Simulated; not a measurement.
# Do the band edges straddle the water levels? 12 monolayers, from honeycomb InP to 1T-SrCl2

To split water by light, a layer's conduction edge must lie above the H⁺/H₂ level and its valence edge under the O₂/H₂O level. At pH 0 these lie 4.44 and 5.67 eV under the vacuum level, and both rise by 0.059 eV per unit of pH. Which of these layers pass?

Set-up. Plane waves with PAW datasets (the program's set soft_2), PBE. Layers: cell and atoms relaxed with a dispersion term, band edges read against the vacuum level. For a layer with a dipole each edge is taken on the face that favours it, so that ionisation energy less affinity is the gap plus the vacuum step. “Narrowly” marks a verdict within 0.12 eV of turning.

What came out:

| layer | gap (eV) | vacuum step (eV) | affinity (eV) | ionisation energy (eV) | margin for H₂ at pH 0 (eV) | margin for O₂ at pH 0 (eV) | passes at pH 0 | passes at pH 7 |
| --- | --- | --- | --- | --- | --- | --- | --- | --- |
| honeycomb InP | 1.14 | 1.03 | 3.50 | 5.67 | +0.94 | 0.00 | no, narrowly | yes |
| honeycomb GaAs | 1.23 | 0.78 | 3.56 | 5.57 | +0.88 | −0.10 | no, narrowly | yes |
| ZrSi2N4 | 1.28 | 0.00 | 4.92 | 6.20 | −0.48 | +0.53 | no | no |
| TiGe2N4 | 1.31 | 0.00 | 5.57 | 6.87 | −1.13 | +1.20 | no | no |
| Cl-CC-Cl chair | 1.51 | 0.00 | 2.35 | 3.85 | +2.09 | −1.82 | no | no |
| honeycomb CdS | 1.66 | 0.00 | 4.08 | 5.75 | +0.36 | +0.08 | yes, narrowly | no, narrowly |
| honeycomb AlAs | 1.80 | 0.82 | 2.98 | 5.61 | +1.46 | −0.06 | no, narrowly | yes |
| 1T-TiO2 | 2.74 | 0.00 | 5.57 | 8.31 | −1.13 | +2.64 | no | no |
| 1T-CdCl2 | 3.97 | 0.00 | 4.02 | 7.99 | +0.42 | +2.32 | yes | yes, narrowly |
| 1T-ZnF2 | 4.56 | 0.00 | 4.50 | 9.06 | −0.06 | +3.39 | no, narrowly | no |
| YCl3 | 5.02 | 0.00 | 3.34 | 8.35 | +1.10 | +2.68 | yes | yes |
| 1T-SrCl2 | 5.86 | 0.00 | 2.15 | 8.01 | +2.29 | +2.34 | yes | yes |

**Answer.** At pH 0, 4 of 12 pass (honeycomb CdS, 1T-CdCl2, YCl3 and 1T-SrCl2), and at pH 7, with the levels at 4.03 and 5.26 eV, 6. Of those that pass at either pH, 4 have a PBE gap under 3.1 eV, the edge of the visible. Worked for 1T-TiO2: 4.44 − 5.57 = −1.13 eV and 8.31 − 5.67 = +2.64 eV; both must be positive.

Caveats: PBE gaps usually lie under quasiparticle gaps, so true gaps reach further into the ultraviolet and true edges lie further apart, which can turn a “no”; spin-orbit coupling, left out, raises the valence edges of selenides, bromides and arsenides, which can turn a narrow “yes”. honeycomb GaAs and honeycomb InP pass at one pH or both only through the vacuum step, which ions in water and photo-carriers would screen. On oxides the edges tend to follow the pH along with the water levels, so their pH 7 verdicts are weak. MA2Z4 layers are built with the outer anions above the metal atom, one of several stackings. Magnetic layers, layers with elements from Sn on and gaps under 1 eV are not in this series. Edges in vacuum ignore water at the surface, overpotentials, corrosion and solubility; the layers are built from prototypes and their stability was not tested. The table is a selection: not every member that was run is listed.

Measured cost of this study's runs, whether or not they are used above (cutoff 420 eV):

| run | level | formula | atoms | k-mesh | hardware | runs | wall time |
| --- | --- | --- | --- | --- | --- | --- | --- |
| cell relaxation | PBE-D3(BJ) | various | 2 to 7 | 12×12×1 | 2 threads of Arm Neoverse V2, shared host | 5 | 16 s to 1.7 min each |
| SCF, bands and DOS | PBE-D3(BJ) | various | 2 to 7 | 12×12×1 to 18×18×1 | 2 threads of Arm Neoverse V2, shared host | 5 | 7.4 to 36 s each |
| SCF and bands | PBE-D3(BJ) | various | 2 to 7 | 12×12×1 to 18×18×1 | 2 threads of Arm Neoverse V2, shared host | 9 | 7.4 to 25 s each |
| cell relaxation | PBE-D3(BJ) | TiGe2N4 | 7 | 12×12×1 | 2 threads of Intel Xeon Platinum 8375C at 2.90GHz (Ice Lake), shared host | 1 | 2.1 min |
| SCF, bands and DOS | PBE-D3(BJ) | TiGe2N4 | 7 | 18×18×1 | 2 threads of Intel Xeon Platinum 8375C at 2.90GHz (Ice Lake), shared host | 1 | 29 s |
| SCF and bands | PBE-D3(BJ) | TiGe2N4 | 7 | 18×18×1 | 2 threads of Intel Xeon Platinum 8375C at 2.90GHz (Ice Lake), shared host | 2 | 33 to 35 s each |
| cell relaxation | PBE-D3(BJ) | CCl; ZnF2 | 3 to 4 | 18×18×1 | 2 threads of Intel Xeon Platinum 8488C (Sapphire Rapids), shared host | 2 | 44 to 68 s each |
| SCF, bands and DOS | PBE-D3(BJ) | CCl; ZnF2 | 3 to 4 | 24×24×1 | 2 threads of Intel Xeon Platinum 8488C (Sapphire Rapids), shared host | 2 | 8.6 to 9.2 s each |
| SCF and bands | PBE-D3(BJ) | CCl; ZnF2 | 3 to 4 | 24×24×1 | 2 threads of Intel Xeon Platinum 8488C (Sapphire Rapids), shared host | 4 | 8.9 to 9.9 s each |
| cell relaxation | PBE-D3(BJ) | CdS | 2 | 12×12×1 | 2 threads of AMD EPYC 9R45 (Zen 5), shared host | 1 | 8.2 s |
| SCF, bands and DOS | PBE-D3(BJ) | CdS | 2 | 12×12×1 | 2 threads of AMD EPYC 9R45 (Zen 5), shared host | 1 | 2.7 s |
| SCF and bands | PBE-D3(BJ) | CdS | 2 | 12×12×1 | 2 threads of AMD EPYC 9R45 (Zen 5), shared host | 2 | 2.7 to 2.8 s each |
| cell relaxation | PBE-D3(BJ) | AlAs; YCl3 | 2 to 8 | 6×6×1 to 12×12×1 | 2 threads of Intel Xeon 6975P-C (Granite Rapids), shared host | 2 | 18 to 62 s each |
| SCF, bands and DOS | PBE-D3(BJ) | AlAs; YCl3 | 2 to 8 | 6×6×1 to 12×12×1 | 2 threads of Intel Xeon 6975P-C (Granite Rapids), shared host | 2 | 4.9 to 18 s each |
| SCF and bands | PBE-D3(BJ) | AlAs; YCl3 | 2 to 8 | 6×6×1 to 12×12×1 | 2 threads of Intel Xeon 6975P-C (Granite Rapids), shared host | 4 | 3.9 to 19 s each |
| cell relaxation | PBE-D3(BJ) | CdCl2 | 3 | 12×12×1 | 2 threads of Arm Neoverse V1, shared host | 1 | 41 s |
| SCF, bands and DOS | PBE-D3(BJ) | CdCl2 | 3 | 12×12×1 | 2 threads of Arm Neoverse V1, shared host | 2 | 20 s each |
| SCF and bands | PBE-D3(BJ) | CdCl2 | 3 | 12×12×1 | 2 threads of Arm Neoverse V1, shared host | 4 | 12 s each |
| SCF and bands | PBE, spin-orbit | CdCl2 | 3 | 12×12×1 | 2 threads of Arm Neoverse V1, shared host | 2 | 65 to 66 s each |
| SCF and bands | PBE-D3(BJ) | SrCl2 | 3 | 12×12×1 | 2 threads of Arm Neoverse V2, overloaded host | 3 | 27 to 31 s each |
| SCF, bands and DOS | PBE-D3(BJ) | SrCl2 | 3 | 12×12×1 | 2 threads of Arm Neoverse V2, overloaded host | 1 | 41 s |
| relaxation of atoms | PBE-D3(BJ) | SrCl2 | 3 | 12×12×1 | 2 threads of Arm Neoverse V2, shared host | 2 | 30 s each |
